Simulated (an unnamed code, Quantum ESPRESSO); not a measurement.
# Au(100), 5 layers: capacitance across a vacuum gap, part 3 of 6

Aim: potential against charge for Au(100), 5 layers facing a metal electrode, and the capacitance that follows.

Quantum ESPRESSO 7.5; plane-wave DFT, PBE, GBRV ultrasoft pseudopotentials; geometry by the unnamed code with PAW datasets.

So far. Step 3 (Ground state: charge -0.025 e): Gauss's law asks for a slope of 180.95 q/A = -0.544 eV/Å in the gap; the run gives -0.544. Step 4 (Ground state: charge -0.0125 e): The electrode's potential over the Fermi level goes from 2.178 to 3.632 eV, the far face's from 5.051 to 5.059 eV.

## Step 5: Ground state

Contents of q2.in:

```
&control
  prefix = 'q2'
  outdir = './out'
  pseudo_dir = './pseudo'
  calculation = 'scf'
  tprnfor = .true.
/
&system
  ibrav = 0
  nat = 5
  ntyp = 1
  ecutwfc = 40
  ecutrho = 200
  occupations = 'smearing'
  smearing = 'mv'
  degauss = 0.02
  assume_isolated = 'esm'
  esm_bc = 'bc3'
  tot_charge = 0.0
/
&electrons
  conv_thr = 1e-08
  mixing_beta = 0.4
  electron_maxstep = 120
  mixing_mode = 'local-TF'
  startingpot = 'file'
/
ATOMIC_SPECIES
  Au  196.9666  au_pbe_v1.uspp.F.UPF
CELL_PARAMETERS angstrom
  2.88499566720000 0.00000000000000 0.00000000000000
  0.00000000000000 2.88499566720000 0.00000000000000
  0.00000000000000 0.00000000000000 23.16000000000000
ATOMIC_POSITIONS crystal
  Au  0.000000000000 0.000000000000 -0.159123899043
  Au  0.500000000000 0.500000000000 -0.071040997543
  Au  0.000000000000 0.000000000000 0.017041904057
  Au  0.500000000000 0.500000000000 0.110150431208
  Au  0.000000000000 0.000000000000 0.202301791962
K_POINTS automatic
  8 8 1 0 0 0
```

Command:

```console
$ cp -r out/q1.save out/q2.save
$ OMP_NUM_THREADS=1 mpirun -n 4 pw.x -nk 4 -in q2.in > q2.out
```

What it wrote:

```text
[banner, memory and clock lines left out]
Program PWSCF v.7.5 starts
[...]
Message from routine setup:
[...]
number of electrons       =        55.00
     number of Kohn-Sham states=           34
     kinetic-energy cutoff     =      40.0000  Ry
     charge density cutoff     =     200.0000  Ry
[...]
number of k points=    15  Marzari-Vanderbilt smearing, width (Ry)=  0.0200
[...]
Dense  grid:    62253 G-vectors     FFT dimensions: (  25,  25, 200)
[...]
The initial density is read from file :
[...]
negative rho (up, down):  6.108E-05 0.000E+00
     Starting wfcs are   45 randomized atomic wfcs
[...]
negative rho (up, down):  7.346E-05 0.000E+00
[...]
estimated scf accuracy    <       0.28595610 Ry
[...]
negative rho (up, down):  4.520E-04 0.000E+00
[...]
estimated scf accuracy    <       0.14936637 Ry
[...]
negative rho (up, down):  1.361E-04 0.000E+00
[...]
estimated scf accuracy    <       0.00315693 Ry
[...]
negative rho (up, down):  3.601E-05 0.000E+00
[...]
estimated scf accuracy    <       0.00079188 Ry
[...]
negative rho (up, down):  3.047E-06 0.000E+00
[...]
estimated scf accuracy    <       0.00120664 Ry
[...]
negative rho (up, down):  2.498E-08 0.000E+00
[...]
estimated scf accuracy    <       0.00056343 Ry
[...]
negative rho (up, down):  4.376E-08 0.000E+00
[...]
estimated scf accuracy    <       0.00054759 Ry
[...]
negative rho (up, down):  2.660E-07 0.000E+00
[...]
estimated scf accuracy    <       0.00068511 Ry
[...]
negative rho (up, down):  2.517E-07 0.000E+00
[...]
estimated scf accuracy    <       0.00022887 Ry
[...]
negative rho (up, down):  1.052E-07 0.000E+00
[...]
estimated scf accuracy    <       0.00003996 Ry
[...]
negative rho (up, down):  4.487E-08 0.000E+00
[...]
estimated scf accuracy    <       0.00003426 Ry
[...]
negative rho (up, down):  1.569E-07 0.000E+00
[...]
estimated scf accuracy    <       0.00002763 Ry
[...]
negative rho (up, down):  4.913E-07 0.000E+00
[...]
estimated scf accuracy    <       0.00008095 Ry
[...]
negative rho (up, down):  1.081E-06 0.000E+00
[...]
estimated scf accuracy    <       0.00006252 Ry
[...]
negative rho (up, down):  2.154E-06 0.000E+00
[...]
estimated scf accuracy    <       0.00007551 Ry
[...]
negative rho (up, down):  9.432E-06 0.000E+00
[...]
estimated scf accuracy    <       0.00014964 Ry
[...]
negative rho (up, down):  7.980E-06 0.000E+00
[...]
estimated scf accuracy    <       0.00062999 Ry
[...]
negative rho (up, down):  1.976E-05 0.000E+00
[...]
estimated scf accuracy    <       0.00063909 Ry
[...]
negative rho (up, down):  9.258E-06 0.000E+00
[...]
estimated scf accuracy    <       0.00029946 Ry
[...]
negative rho (up, down):  9.184E-06 0.000E+00
[...]
estimated scf accuracy    <       0.00002930 Ry
[...]
negative rho (up, down):  2.830E-05 0.000E+00
[...]
estimated scf accuracy    <       0.00002229 Ry
[...]
negative rho (up, down):  2.778E-05 0.000E+00
[...]
estimated scf accuracy    <       0.00000358 Ry
[...]
negative rho (up, down):  2.955E-05 0.000E+00
[...]
estimated scf accuracy    <       0.00000192 Ry
[...]
negative rho (up, down):  3.766E-05 0.000E+00
[...]
estimated scf accuracy    <       0.00000076 Ry
[...]
negative rho (up, down):  4.813E-05 0.000E+00
[...]
estimated scf accuracy    <       0.00000011 Ry
[...]
negative rho (up, down):  5.878E-05 0.000E+00
[...]
estimated scf accuracy    <       0.00000010 Ry
[...]
negative rho (up, down):  5.948E-05 0.000E+00
[...]
estimated scf accuracy    <       0.00000001 Ry
[...]
negative rho (up, down):  6.223E-05 0.000E+00
[...]
estimated scf accuracy    <       0.00000002 Ry
[...]
negative rho (up, down):  6.560E-05 0.000E+00
[...]
the Fermi energy is    -5.0999 ev
!    total energy              =    -574.87341187 Ry
     estimated scf accuracy    <          7.0E-09 Ry
     smearing contrib. (-TS)   =      -0.00100984 Ry
     internal energy E=F+TS    =    -574.87240203 Ry
[...]
one-electron contribution =  -45357.12274112 Ry
     hartree contribution      =   22706.09148549 Ry
     xc contribution           =    -311.11460848 Ry
     ewald contribution        =   22387.27346208 Ry
     convergence has been achieved in  29 iterations
     negative rho (up, down):  6.560E-05 0.000E+00
[...]
Total force =     0.023305     Total SCF correction =     0.000590
[...]
```

This step gave:

```
Fermi energy                                                   : -5.100 eV
vacuum line at the lower end of the cell, over the Fermi level : 5.058 eV
slope of the potential above                                   : 1.10e-5 eV/Å
vacuum line at the upper end of the cell, over the Fermi level : 5.100 eV
```

The run needed 29 iterations to bring the estimated error under 1e-08 Ry.

The electrode's potential over the Fermi level goes from 3.632 to 5.100 eV, the far face's from 5.059 to 5.058 eV.

## Step 6: Ground state: charge 0.0125 e

q3.in is the input of step 5 with these lines changed:

```diff
@@ -1,3 +1,3 @@
 &control
-  prefix = 'q2'
+  prefix = 'q3'
   outdir = './out'
@@ -18,3 +18,3 @@
   esm_bc = 'bc3'
-  tot_charge = 0.0
+  tot_charge = 0.0125
 /
```

Command:

```console
$ cp -r out/q2.save out/q3.save
$ OMP_NUM_THREADS=1 mpirun -n 4 pw.x -nk 4 -in q3.in > q3.out
```

What it wrote:

```text
[banner, memory and clock lines left out]
Program PWSCF v.7.5 starts
[...]
Message from routine setup:
[...]
number of electrons       =        54.99
     number of Kohn-Sham states=           33
     kinetic-energy cutoff     =      40.0000  Ry
     charge density cutoff     =     200.0000  Ry
[...]
number of k points=    15  Marzari-Vanderbilt smearing, width (Ry)=  0.0200
[...]
Dense  grid:    62253 G-vectors     FFT dimensions: (  25,  25, 200)
[...]
The initial density is read from file :
[...]
negative rho (up, down):  6.558E-05 0.000E+00
     Starting wfcs are   45 randomized atomic wfcs
[...]
negative rho (up, down):  7.797E-05 0.000E+00
[...]
estimated scf accuracy    <       0.27975396 Ry
[...]
negative rho (up, down):  4.667E-04 0.000E+00
[...]
estimated scf accuracy    <       0.14732976 Ry
[...]
negative rho (up, down):  1.572E-04 0.000E+00
[...]
estimated scf accuracy    <       0.00302867 Ry
[...]
negative rho (up, down):  4.821E-05 0.000E+00
[...]
estimated scf accuracy    <       0.00076937 Ry
[...]
negative rho (up, down):  6.120E-06 0.000E+00
[...]
estimated scf accuracy    <       0.00121173 Ry
[...]
negative rho (up, down):  7.378E-08 0.000E+00
[...]
estimated scf accuracy    <       0.00056468 Ry
[...]
negative rho (up, down):  1.050E-07 0.000E+00
[...]
estimated scf accuracy    <       0.00062593 Ry
[...]
negative rho (up, down):  4.497E-07 0.000E+00
[...]
estimated scf accuracy    <       0.00071734 Ry
[...]
negative rho (up, down):  2.649E-06 0.000E+00
[...]
estimated scf accuracy    <       0.00068690 Ry
[...]
negative rho (up, down):  6.436E-07 0.000E+00
[...]
estimated scf accuracy    <       0.00014005 Ry
[...]
negative rho (up, down):  3.679E-07 0.000E+00
[...]
estimated scf accuracy    <       0.00009588 Ry
[...]
negative rho (up, down):  1.533E-06 0.000E+00
[...]
estimated scf accuracy    <       0.00005495 Ry
[...]
negative rho (up, down):  2.972E-06 0.000E+00
[...]
estimated scf accuracy    <       0.00002694 Ry
[...]
negative rho (up, down):  1.097E-06 0.000E+00
[...]
estimated scf accuracy    <       0.00006235 Ry
[...]
negative rho (up, down):  1.602E-06 0.000E+00
[...]
estimated scf accuracy    <       0.00002364 Ry
[...]
negative rho (up, down):  5.834E-06 0.000E+00
[...]
estimated scf accuracy    <       0.00000303 Ry
[...]
negative rho (up, down):  9.756E-06 0.000E+00
[...]
estimated scf accuracy    <       0.00001694 Ry
[...]
negative rho (up, down):  2.995E-05 0.000E+00
[...]
estimated scf accuracy    <       0.00000841 Ry
[...]
negative rho (up, down):  3.065E-05 0.000E+00
[...]
estimated scf accuracy    <       0.00000891 Ry
[...]
negative rho (up, down):  5.797E-05 0.000E+00
[...]
estimated scf accuracy    <       0.00000581 Ry
[...]
negative rho (up, down):  6.567E-05 0.000E+00
[...]
estimated scf accuracy    <       0.00000174 Ry
[...]
negative rho (up, down):  6.526E-05 0.000E+00
[...]
estimated scf accuracy    <       0.00000014 Ry
[...]
negative rho (up, down):  6.666E-05 0.000E+00
[...]
estimated scf accuracy    <       0.00000066 Ry
[...]
negative rho (up, down):  6.708E-05 0.000E+00
[...]
estimated scf accuracy    <       0.00000064 Ry
[...]
negative rho (up, down):  6.708E-05 0.000E+00
[...]
estimated scf accuracy    <       0.00000073 Ry
[...]
negative rho (up, down):  6.538E-05 0.000E+00
[...]
estimated scf accuracy    <       0.00000073 Ry
[...]
negative rho (up, down):  6.627E-05 0.000E+00
[...]
estimated scf accuracy    <       0.00000055 Ry
[...]
negative rho (up, down):  6.668E-05 0.000E+00
[...]
estimated scf accuracy    <       0.00000044 Ry
[...]
negative rho (up, down):  7.011E-05 0.000E+00
[...]
estimated scf accuracy    <       0.00000003 Ry
[...]
negative rho (up, down):  7.428E-05 0.000E+00
[...]
estimated scf accuracy    <       0.00000011 Ry
[...]
negative rho (up, down):  7.481E-05 0.000E+00
[...]
estimated scf accuracy    <       0.00000050 Ry
[...]
negative rho (up, down):  7.907E-05 0.000E+00
[...]
estimated scf accuracy    <       0.00000003 Ry
[...]
negative rho (up, down):  7.816E-05 0.000E+00
[...]
estimated scf accuracy    <       0.00000002 Ry
[...]
negative rho (up, down):  7.802E-05 0.000E+00
[...]
estimated scf accuracy    <       0.00000002 Ry
[...]
negative rho (up, down):  7.051E-05 0.000E+00
[...]
estimated scf accuracy    <       0.00000002 Ry
[...]
negative rho (up, down):  6.890E-05 0.000E+00
[...]
the Fermi energy is    -6.5829 ev
!    total energy              =    -574.86804180 Ry
     estimated scf accuracy    <          3.2E-09 Ry
     smearing contrib. (-TS)   =      -0.00104851 Ry
     internal energy E=F+TS    =    -574.86699329 Ry
[...]
one-electron contribution =  -45351.13563542 Ry
     hartree contribution      =   22700.10472845 Ry
     xc contribution           =    -311.10954840 Ry
     ewald contribution        =   22387.27346208 Ry
     convergence has been achieved in  36 iterations
     negative rho (up, down):  6.890E-05 0.000E+00
[...]
Total force =     0.023298     Total SCF correction =     0.000301
[...]
```

Numbers from this step:

```
Fermi energy                                                   : -6.583 eV
vacuum line at the lower end of the cell, over the Fermi level : 5.053 eV
slope of the potential above                                   : 0.2720 eV/Å
vacuum line at the upper end of the cell, over the Fermi level : 6.583 eV
```

The electrode's potential over the Fermi level goes from 5.100 to 6.583 eV, the far face's from 5.058 to 5.053 eV.

## Step 7: Self-consistent run: charge 0.025 e

q4.in is the input of step 6 with these lines changed:

```diff
@@ -1,3 +1,3 @@
 &control
-  prefix = 'q3'
+  prefix = 'q4'
   outdir = './out'
@@ -18,3 +18,3 @@
   esm_bc = 'bc3'
-  tot_charge = 0.0125
+  tot_charge = 0.025
 /
```

Command:

```console
$ cp -r out/q3.save out/q4.save
$ OMP_NUM_THREADS=1 mpirun -n 4 pw.x -nk 4 -in q4.in > q4.out
```

What it wrote:

```text
[banner, memory and clock lines left out]
Program PWSCF v.7.5 starts
[...]
Message from routine setup:
[...]
number of electrons       =        54.98
     number of Kohn-Sham states=           33
     kinetic-energy cutoff     =      40.0000  Ry
     charge density cutoff     =     200.0000  Ry
[...]
number of k points=    15  Marzari-Vanderbilt smearing, width (Ry)=  0.0200
[...]
Dense  grid:    62253 G-vectors     FFT dimensions: (  25,  25, 200)
[...]
The initial density is read from file :
[...]
negative rho (up, down):  6.889E-05 0.000E+00
     Starting wfcs are   45 randomized atomic wfcs
[...]
negative rho (up, down):  6.944E-05 0.000E+00
[...]
estimated scf accuracy    <       0.27607634 Ry
[...]
negative rho (up, down):  4.565E-04 0.000E+00
[...]
estimated scf accuracy    <       0.14717811 Ry
[...]
negative rho (up, down):  1.509E-04 0.000E+00
[...]
estimated scf accuracy    <       0.00311017 Ry
[...]
negative rho (up, down):  4.306E-05 0.000E+00
[...]
estimated scf accuracy    <       0.00078134 Ry
[...]
negative rho (up, down):  4.135E-06 0.000E+00
[...]
estimated scf accuracy    <       0.00119566 Ry
[...]
negative rho (up, down):  1.562E-08 0.000E+00
[...]
estimated scf accuracy    <       0.00052604 Ry
[...]
negative rho (up, down):  3.942E-08 0.000E+00
[...]
estimated scf accuracy    <       0.00056166 Ry
[...]
negative rho (up, down):  1.164E-06 0.000E+00
[...]
estimated scf accuracy    <       0.00067072 Ry
[...]
negative rho (up, down):  2.693E-06 0.000E+00
[...]
estimated scf accuracy    <       0.00051121 Ry
[...]
negative rho (up, down):  8.698E-07 0.000E+00
[...]
estimated scf accuracy    <       0.00008546 Ry
[...]
negative rho (up, down):  6.824E-07 0.000E+00
[...]
estimated scf accuracy    <       0.00006051 Ry
[...]
negative rho (up, down):  6.259E-06 0.000E+00
[...]
estimated scf accuracy    <       0.00004240 Ry
[...]
negative rho (up, down):  1.914E-05 0.000E+00
[...]
estimated scf accuracy    <       0.00004059 Ry
[...]
negative rho (up, down):  1.666E-05 0.000E+00
[...]
estimated scf accuracy    <       0.00026286 Ry
[...]
negative rho (up, down):  7.044E-07 0.000E+00
[...]
estimated scf accuracy    <       0.00025537 Ry
[...]
negative rho (up, down):  4.171E-07 0.000E+00
[...]
estimated scf accuracy    <       0.00003428 Ry
[...]
negative rho (up, down):  2.717E-06 0.000E+00
[...]
estimated scf accuracy    <       0.00000478 Ry
[...]
negative rho (up, down):  1.014E-05 0.000E+00
[...]
estimated scf accuracy    <       0.00000378 Ry
[...]
negative rho (up, down):  1.841E-05 0.000E+00
[...]
estimated scf accuracy    <       0.00002940 Ry
[...]
negative rho (up, down):  3.411E-05 0.000E+00
[...]
estimated scf accuracy    <       0.00000353 Ry
[...]
negative rho (up, down):  3.457E-05 0.000E+00
[...]
estimated scf accuracy    <       0.00000109 Ry
[...]
negative rho (up, down):  4.912E-05 0.000E+00
[...]
estimated scf accuracy    <       0.00000064 Ry
[...]
negative rho (up, down):  7.449E-05 0.000E+00
[...]
estimated scf accuracy    <       0.00000045 Ry
[...]
negative rho (up, down):  6.905E-05 0.000E+00
[...]
estimated scf accuracy    <       0.00000027 Ry
[...]
negative rho (up, down):  6.533E-05 0.000E+00
[...]
estimated scf accuracy    <       0.00000010 Ry
[...]
negative rho (up, down):  6.529E-05 0.000E+00
[...]
estimated scf accuracy    <       0.00000011 Ry
[...]
negative rho (up, down):  7.156E-05 0.000E+00
[...]
the Fermi energy is    -8.0783 ev
!    total energy              =    -574.86130667 Ry
     estimated scf accuracy    <          7.2E-09 Ry
     smearing contrib. (-TS)   =      -0.00107685 Ry
     internal energy E=F+TS    =    -574.86022981 Ry
[...]
one-electron contribution =  -45345.10167437 Ry
     hartree contribution      =   22694.07246389 Ry
     xc contribution           =    -311.10448141 Ry
     ewald contribution        =   22387.27346208 Ry
     convergence has been achieved in  27 iterations
     negative rho (up, down):  7.156E-05 0.000E+00
[...]
Total force =     0.023300     Total SCF correction =     0.000495
[...]
```

This step gave:

- Fermi energy: -8.078 eV
- vacuum line at the lower end of the cell, over the Fermi level: 5.047 eV
- slope of the potential above: 0.5440 eV/Å
- vacuum line at the upper end of the cell, over the Fermi level: 8.079 eV

The electrode's potential over the Fermi level goes from 6.583 to 8.079 eV, the far face's from 5.053 to 5.047 eV.

[end of part 3 of 6]

[Logs are printed without paths, hosts, clocks, repeated set-up lines and the standing remarks that a program may print on its own settings, such as how far it seeks lower states.]

[Hosts, paths, dates, database ids (printed as entryN), source tags and the programs' standing remarks are cut or masked in the printed files.]

[Maps of the electrostatic potential energy from the unnamed code leave out the sawtooth potential of an applied field or a dipole correction, so their vacuum need not be flat; planar profiles and work functions include it.]
